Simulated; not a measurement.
# What went wrong? AlP(100) slab, H on both faces (108 atoms)

Program: an electronic-structure code. The cell: 36 Al, 36 P and 36 H.

input.yaml

```yaml
crystal:
  lattice:
    - [11.58877, 0.0, 0.0]
    - [0.0, 11.58877, 0.0]
    - [0.0, 0.0, 21.2923]
  atoms:
    - { symbol: Al, position: [0.26542, 0.16781, 0.33636] }
    - { symbol: P, position: [0.26796, 0.33433, 0.27551] }
    - { symbol: Al, position: [0.10083, 0.33669, 0.46585] }
    - { symbol: P, position: [0.10318, 0.16805, 0.40172] }
    - { symbol: Al, position: [0.26675, 0.16846, 0.59278] }
    - { symbol: P, position: [0.26358, 0.33514, 0.53014] }
    - { symbol: Al, position: [0.10008, 0.33338, 0.72302] }
    - { symbol: P, position: [0.09837, 0.16726, 0.65772] }
    - { symbol: Al, position: [0.26592, 0.49995, 0.33628] }
    - { symbol: P, position: [0.26851, 0.67006, 0.2734] }
    - { symbol: Al, position: [0.10175, 0.6673, 0.46751] }
    - { symbol: P, position: [0.10453, 0.50431, 0.40191] }
    - { symbol: Al, position: [0.26701, 0.5019, 0.59383] }
    - { symbol: P, position: [0.26378, 0.66698, 0.52893] }
    - { symbol: Al, position: [0.10155, 0.66681, 0.72064] }
    - { symbol: P, position: [0.10161, 0.50262, 0.6591] }
    - { symbol: Al, position: [0.26747, 0.83225, 0.33723] }
    - { symbol: P, position: [0.26664, 0.99845, 0.27166] }
    [... 84 atom lines left out ...]
    - { symbol: H, position: [0.65652, 0.66582, 0.76398] }
    - { symbol: H, position: [0.88022, 0.66092, 0.76469] }
    - { symbol: H, position: [0.83648, 0.00028, 0.23455] }
    - { symbol: H, position: [0.03537, 0.0004, 0.23559] }
    - { symbol: H, position: [0.87609, 0.00132, 0.76465] }
    - { symbol: H, position: [0.65542, 0.00024, 0.76358] }
kpoints:
  mp_grid: { grid: [0, 1, 1] }
hamiltonian:
  xc: pbe
scf:
  occupations: { method: gaussian, width: 0.05 }
  max_iter: 50
output:
  forces: true
```

Started as:

```console
dft run input.yaml --threads 4 --pin off --max-ram 8192MiB --backend cpu --events-out ev --progress --plain --runs-dir out
```

The program printed:

```text
Error: invalid value for `kpoints.mp_grid.grid`: each dimension must be in 1..=255
```

Elapsed: 0.04 s, on 4 threads of Intel Xeon 6975P-C (Granite Rapids), shared host; peak memory 0.09 GiB.

**Question.** What is wrong with this input, and how is it mended?

A zero in the k-mesh: kpoints.mp_grid.grid = [0, 1, 1].

The fix is to set kpoints.mp_grid.grid back to [1, 1, 1].

The program refused it before any cycle.

[Logs are printed without paths, hosts, clocks, repeated set-up lines and the standing remarks that a program may print on its own settings, such as how far it seeks lower states.]

[Hosts, paths, dates, database ids (printed as entryN), source tags and the programs' standing remarks are cut or masked in the printed files.]
